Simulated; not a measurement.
# Random alloy of the monoclinic HfO2 with Si on Hf sites line, x = 0.1562 (96 atoms): from LDA to hybrid functionals, part 3 of 3

Wanted: a ladder of functionals for random alloy of the monoclinic HfO2 with Si on Hf sites line, x = 0.1562 (96 atoms) at one geometry.

Kohn-Sham DFT, PBE, PAW (set soft_2), plane waves.

The cell: 27 Hf, 5 Si and 64 O. The host structure and its lattice constant were typed by rule, without a check against the phase diagram. Only the Γ point is sampled, in a cell whose shortest periodic width is 10 Å. No spin–orbit coupling is included.

So far. Step 6 (Functional PBEsol): Forces differ from the reference by 60 meV/Å r.m.s., 6.7 % of their size; the pressure by -7.2 GPa and the gap by -0.021 eV. Step 7 (Changed: basis.ecutwfc = "300 eV"): Forces differ from the reference by 46 meV/Å r.m.s., 5.1 % of their size; the energy by +316 meV/atom, the pressure by -0.60 GPa and the gap by -0.020 eV.

### Step 8. The ladder side by side

Differences are against the plane-wave reference (Kohn-Sham DFT, PBE, PAW (set soft_2), plane waves), whose r.m.s. force component is 0.894 eV/Å. Energies are set beside the reference only for runs with its functional, potentials and electron count. Times are for 4 threads of INTEL XEON PLATINUM 8581C at 2.10GHz (Emerald Rapids), shared host. The reference's time includes grids, which some other runs skip.

```tsv
run	Δ force, r.m.s. (meV/Å)	share of r.m.s. force (%)	Δ energy (meV/atom)	Δ pressure (GPa)	Δ gap (eV)	cycles	time	host memory (GiB)
reference	-	-	-	-	-	10	20 s	2.1
functional HSE06	115	12.9	-	-6.38	1.41	23	6.1 min	5.4
functional r2SCAN (500 eV)	56.6	6.33	-	-5.88	0.511	10	34 s	3.7
functional LDA	113	12.7	-	-13.3	-0.0761	10	16 s	2.0
functional PBEsol	60.0	6.70	-	-7.24	-0.0212	10	18 s	2.1
basis.ecutwfc = "300 eV"	45.5	5.09	316	-0.604	-0.0202	11	13 s	1.5
```

### Step 9. What the reference run shows

The comparisons rest on this run, so its electronic structure is set out here.

Length of the force by element:

```tsv
element	coordination	atoms	mean length of the force (eV/Å)	spread	least	most
Hf	all	27	0.960	0.378	0.169	1.83
O	all	64	1.39	0.955	0.0907	3.58
Si	all	5	1.99	0.305	1.55	2.31
```

Löwdin charges by element (they lack the spilled electrons, 0.034 e an atom on average):

```tsv
element	coordination	atoms	mean charge (e)	spread	least	most
Hf	all	27	1.42	0.0106	1.39	1.44
O	all	64	-0.656	0.0194	-0.685	-0.617
Si	all	5	1.39	0.004	1.39	1.40
```

Density of states as counts of states in windows of 1 eV (from the Fermi level), total and the larger projections:

```tsv
from (eV)	to (eV)	total	O p	Hf d	Hf f
-10	-9	156.6	0.6	0.1	155.5
-9	-8	0.0	0.0	0.0	0.0
-8	-7	5.6	2.8	0.4	0.1
-7	-6	4.4	2.2	0.3	0.1
-6	-5	17.2	11.7	3.3	0.1
-5	-4	63.2	44.7	13.0	0.2
-4	-3	66.3	50.2	11.1	0.3
-3	-2	72.2	59.5	8.2	0.4
-2	-1	85.0	74.7	6.9	0.4
-1	0	68.4	63.9	2.6	0.3
0	1	1.7	1.6	0.0	0.0
1	2	0.0	0.0	0.0	0.0
2	3	8.1	3.0	1.1	0.0
3	4	1.9	0.7	0.2	0.0
4	5	15.9	1.8	12.7	0.0
```

The curve was stored every 0.10 eV, coarse against its broadening of 0.08 eV, so these counts are rough.

With fixed occupations the program's Fermi level is the highest filled level; weight inside the gap is the broadening of levels at its edges.

Between -26 and -10 eV lie 349 more states.

The stored curve holds about 890 of the 1106 electrons; the rest, give or take the few that broadening carries across the Fermi level, lie in deeper levels below its range.

The levels nearest the highest filled one (over half full), pooled over k-points and spins:

```tsv
level less the highest filled one (eV)	occupation
-0.421	2
-0.410	2
-0.391	2
-0.199	2
-0.129	2
0	2
2.14	0
2.48	0
2.70	0
2.86	0
3.03	0
4.35	0
```

Valence density in the bc plane at fractional x = 0.135, with atoms of Hf and Si within 0.2 Å of it. It is the smooth field of the valence electrons, not physical close to the nuclei.

Values in e/Å³, 13 rows by 16 columns, each cell a mean:
```
 0  0  0  1  1  0  0  0  0  0  0  0  0  0  0  0
 0  0  2 19 13  1  0  0  0  0  0  0  0  0  0  0
 0  0  1  7  5  0  0  0  0  0  0  0  0  0  0  0
 0  0  0  0  0  0  0  0  0  0  0  0  0  0  0  0
 0  0  0  0  0  0  0  4 14  4  0  0  0  0  0  0
 0  0  0  0  0  0  0  5 17  4  0  0  0  0  0  0
 0  0  0  0  0  0  0  0  1  0  0  0  0  0  0  0
 0  0  1  6  4  0  0  0  0  0  1  7  5  0  0  0
 0  0  2 19 14  1  0  0  0  0  2 19 12  1  0  0
 0  0  0  2  1  0  0  0  0  0  0  1  1  0  0  0
 3  1  0  0  0  0  0  1  4  1  0  0  0  0  0  1
24  6  0  0  0  0  0  6 24  7  0  0  0  0  0  7
 5  1  0  0  0  0  0  1  4  1  0  0  0  0  0  1
```
Columns run along b (10.3 Å), rows up along c (10.5 Å). Atoms in or near the plane, at fractional coordinates: Hf at (0.02, 0.10), Hf at (0.23, 0.35), Si at (0.02, 0.61), Hf at (0.23, 0.86), Hf at (0.52, 0.10), Hf at (0.73, 0.35), Hf at (0.52, 0.60), Si at (0.73, 0.85).

Electrostatic potential energy in the bc plane at fractional x = 0.135, with atoms of Hf and Si within 0.2 Å of it. With pseudopotentials it is smooth inside the atoms' cores, unlike the true potential.

Values in eV, 13 rows by 16 columns, each cell a mean:
```
 15  14  10  -1   2  13  17  17  16  15  14   5   7  15  17  17
 18  14  -7 -23 -23   3  17  19  19  16   0 -26 -23   8  18  19
 18  16   2 -17 -13   9  17  18  18  17   7 -14 -11  11  18  19
 10  14  15  13  14  17  17  13   8  13  16  15  16  17  17  14
-24  -8  14  18  19  18  12 -12 -22 -11  12  18  19  19  14  -9
-23  -7  15  18  19  18  11 -15 -23 -13  11  17  18  19  14  -9
 12  14  16  14  14  16  16  10   5  10  14  12  13  17  17  15
 19  16   4 -15 -12   9  17  18  18  15   2 -17 -13   9  17  19
 18  15  -6 -23 -23   2  16  18  18  14  -7 -24 -23   3  17  19
 15  15  10  -3   0  12  17  16  15  15  10  -1   2  13  17  17
 -9   3  14  17  17  18  14   1 -11   1  14  17  17  18  14   1
-22 -17  11  18  19  18  10 -19 -22 -18  10  18  19  18   9 -20
-13   0  14  16  17  18  14   0 -12   0  14  17  18  18  14  -2
```
Columns run along b (10.3 Å; values clipped at the 3rd and 97th percentile), rows up along c (10.5 Å). Atoms in or near the plane, at fractional coordinates: Hf at (0.02, 0.10), Hf at (0.23, 0.35), Si at (0.02, 0.61), Hf at (0.23, 0.86), Hf at (0.52, 0.10), Hf at (0.73, 0.35), Hf at (0.52, 0.60), Si at (0.73, 0.85).

Mean Löwdin charges: Hf +1.42, O -0.66, Si +1.39 e.

### Step 10. Distances and neighbours

Bonds and neighbours are counted at the geometry of the runs.

Density 9.17 g/cm³, 11.28 Å³ an atom.

Pair distribution functions g(r), in bins of 0.2 Å:

```tsv
r (Å)	total	O-O	O-Hf	O-Si	Hf-Hf	Hf-Si	Si-Si
1.90	0.26	0.00	0.51	1.03	0.00	0.00	0.00
2.10	3.27	0.00	7.54	6.43	0.00	0.00	0.00
2.30	1.10	0.00	2.40	2.94	0.00	0.00	0.00
2.50	0.97	2.19	0.00	0.00	0.00	0.00	0.00
2.70	1.09	2.45	0.00	0.00	0.00	0.00	0.00
2.90	1.23	2.75	0.00	0.00	0.00	0.00	0.00
3.10	0.13	0.29	0.00	0.00	0.00	0.00	0.00
3.30	0.59	0.58	0.00	0.00	2.88	3.44	0.00
3.50	1.20	0.88	0.54	0.43	4.95	6.12	0.00
3.70	1.12	0.85	1.67	1.77	0.00	0.00	0.00
3.90	1.48	1.14	1.39	1.42	3.23	3.12	4.60
4.10	0.87	1.35	0.57	0.40	0.29	0.20	0.00
4.30	1.00	0.29	1.93	2.10	0.00	0.00	0.00
4.50	1.31	0.55	2.25	2.16	0.70	0.48	1.72
4.70	0.70	1.09	0.49	0.37	0.00	0.00	0.00
4.90	0.78	0.22	1.51	1.71	0.00	0.00	0.00
5.10	1.04	1.56	0.27	0.25	2.04	2.44	0.00
5.30	1.29	1.98	0.68	0.66	0.89	1.15	0.00
5.50	0.97	1.12	1.08	1.03	0.00	0.00	0.00
5.70	1.12	0.88	1.13	1.04	2.15	1.94	1.03
5.90	0.74	0.72	0.73	0.90	0.72	0.65	3.02
6.10	0.96	1.26	0.67	0.75	0.92	0.77	0.94
6.30	0.93	1.38	0.39	0.44	1.25	1.29	1.75
6.50	1.08	0.44	1.56	1.44	1.85	1.74	1.65
6.70	1.07	1.15	0.99	1.04	1.00	1.06	0.79
6.90	0.93	0.33	1.73	1.57	0.20	0.20	0.74
7.10	0.61	0.69	0.51	0.67	0.57	0.69	1.34
7.30	1.44	1.56	1.15	1.10	2.25	2.04	1.97
```

The surroundings of O18, which bears the longest force, nearest first, numbered as they follow in the input and with coordinates relative to it.

```tsv
atom	x	y	z	distance (Å)	Löwdin charge (e)	Fx	Fy	Fz (eV/Å)
O18	0.00	0.00	0.00	0.00	-0.63	2.84	2.06	0.70
Hf14	-1.12	-1.48	0.71	1.99	1.43	-0.94	-0.20	0.93
Si85	1.68	1.13	0.30	2.05	1.40	-1.15	0.25	-1.00
Hf3	-0.67	0.67	-1.86	2.08	1.42	-1.03	0.07	-0.65
O12	-2.28	-0.45	-0.89	2.49	-0.68	0.19	0.44	-0.08
O80	1.01	1.71	-1.56	2.53	-0.65	1.19	-0.02	1.93
O7	0.45	-0.81	-2.61	2.77	-0.65	0.19	-1.12	-1.61
O19	-0.44	-0.81	2.62	2.77	-0.64	0.24	-0.27	-0.12
O65	0.63	-2.52	1.03	2.79	-0.63	-0.89	0.14	-0.48
O89	0.59	2.61	1.02	2.87	-0.64	1.49	-2.70	-1.70
O69	2.35	-0.39	1.67	2.91	-0.67	-0.42	2.05	-1.03
O46	-1.80	2.22	-0.71	2.94	-0.68	0.41	0.06	0.30
O60	2.81	-0.43	-0.90	2.98	-0.66	-0.98	0.50	0.62
```

### Step 11. What came out

```yaml
free_energy_per_atom: -4834.4943 eV/atom
density: 9.173 g/cm³
pressure: 3.319 GPa
r_m_s_force_component: 0.8943 eV/Å
spacing_of_highest_filled_and_lowest_empty_level: 2.135 eV
wall_time_of_the_6_dft_runs: 7.8 min
```

In order of size, the gap is 2.06 eV (LDA), 2.11 eV (PBEsol), 2.14 eV (PBE), 2.65 eV (r2SCAN) and 3.54 eV (HSE06). Among the changes of functional, dispersion, potentials or spin set against this reference, functional HSE06 moves the forces most, by 115 meV/Å r.m.s. (13 %). The gap changes by +1.41 eV with HSE06.

Between filled and empty levels lie 2.14 eV at Γ alone; the mesh holds the band edges only if they fold onto it, so the gap at this level can be narrower or closed.

**Limits.** The geometry was built by rule, was displaced at random and isn't relaxed at this level: its force components are 0.89 eV/Å r.m.s. The pressure of 3.3 GPa belongs to a cell and atoms that aren't relaxed at this level.

[Logs are printed without paths, hosts, clocks, repeated set-up lines and the standing remarks that a program may print on its own settings, such as how far it seeks lower states.]

[Hosts, paths, dates, database ids (printed as entryN), source tags and the programs' standing remarks are cut or masked in the printed files.]
